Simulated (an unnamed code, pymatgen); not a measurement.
**An unknown phase: cell and symmetry from its lines**

A single-phase powder gives the lines below with neutrons of λ = 1.909 Å (absorption by In left out). Its formula is InMoS4. Its calculated density is 4.24 g/cm³.

Simulated with pymatgen: kinematic powder neutron diffraction, constant wavelength, bound coherent scattering lengths of natural elements, Lorentz factor 1/(sin² θ cos θ), nuclear scattering alone; no thermal factor. Listed are the 25 strongest lines between 0° and 70°.

2θ in degrees (relative intensity): 18.306 (17), 25.360 (54), 26.628 (39), 30.071 (1.7), 35.432 (35), 37.101 (1.3), 39.732 (41), 40.593 (18), 40.829 (4.7), 42.501 (19), 48.472 (0.7), 51.532 (81), 52.081 (22), 52.938 (51), 54.848 (32), 59.437 (3.4), 61.318 (12), 61.354 (15), 62.508 (33), 65.731 (3.4), 65.798 (100), 68.209 (4.4), 68.576 (19), 69.172 (15), 69.831 (22)

Q: What are the crystal system, the lattice parameters and the possible space groups?

The lines index on orthorhombic axes, where 1/d² = h²/a² + k²/b² + l²/c². Least squares over the listed lines gives 1/a² = 0.014552, 1/b² = 0.013221 and 1/c² = 0.073865 Å⁻².

```
2θ (°)  1/d² obs  hkl  1/d² calc
18.306   0.02777  110    0.02777
25.360   0.05289  020    0.05288
26.628   0.05821  200    0.05821
30.071   0.07387  001    0.07387
35.432   0.10164  111    0.10164
37.101   0.11109  220    0.11109
39.732   0.12675  021    0.12675
40.593   0.13207  201    0.13207
40.829   0.13354  130    0.13354
42.501   0.14419  310    0.14419
48.472   0.18496  221    0.18496
51.532   0.20741  131    0.20741
52.081   0.21154  040    0.21154
52.938   0.21805  311    0.21805
54.848   0.23283  400    0.23283
59.437   0.26975  240    0.26975
61.318   0.28541  041    0.28540
61.354   0.28571  420    0.28571
```

(The table shows the first 18 lines; the rest index alike.) Cell: a = 8.2897 Å, b = 8.6969 Å, c = 3.6794 Å; volume 265.3 Å³. The axes may be named in another order, which changes the symbols below.

All indices obey h+k=2n, so the lattice is C-centred (C). The space group sets no further condition on zones or rows. Absences alone leave C222, Cmm2, C2mm, Cm2m and Cmmm; intensities must choose among them.

Z = ρV/(1.6605 M) = 4.24 × 265.3/(1.6605 × 339.02) = 2.00, so Z = 2.

The pattern was computed from this structure, InMoS4, Cmmm (no. 65):

| site | atom | x | y | z |
| --- | --- | --- | --- | --- |
| 2b | In | 1/2 | 0 | 0 |
| 2d | Mo | 0 | 0 | 1/2 |
| 4i | S | 1/2 | 0.3186 | 0 |
| 4h | S | 0.7120 | 0 | 1/2 |

A made-up structure: cell and coordinates come from a PBE relaxation of a made-up starting structure.

Measured cost of the runs behind these results (InMoS4), all on 4 threads of Intel Xeon Platinum 8488C (Sapphire Rapids), shared host:

| program | run | level | atoms | k-mesh | cutoff | wall time |
| --- | --- | --- | --- | --- | --- | --- |
| pymatgen | neutron powder pattern | – | – | – | – | 1.2 s |
| unnamed code | cell relaxation | PBE | 6 | 5×5×8 | 420 eV | 20 s |

[Logs are printed without paths, hosts, clocks, repeated set-up lines and the standing remarks that a program may print on its own settings, such as how far it seeks lower states.]

[A formula made up here can match a known compound.]
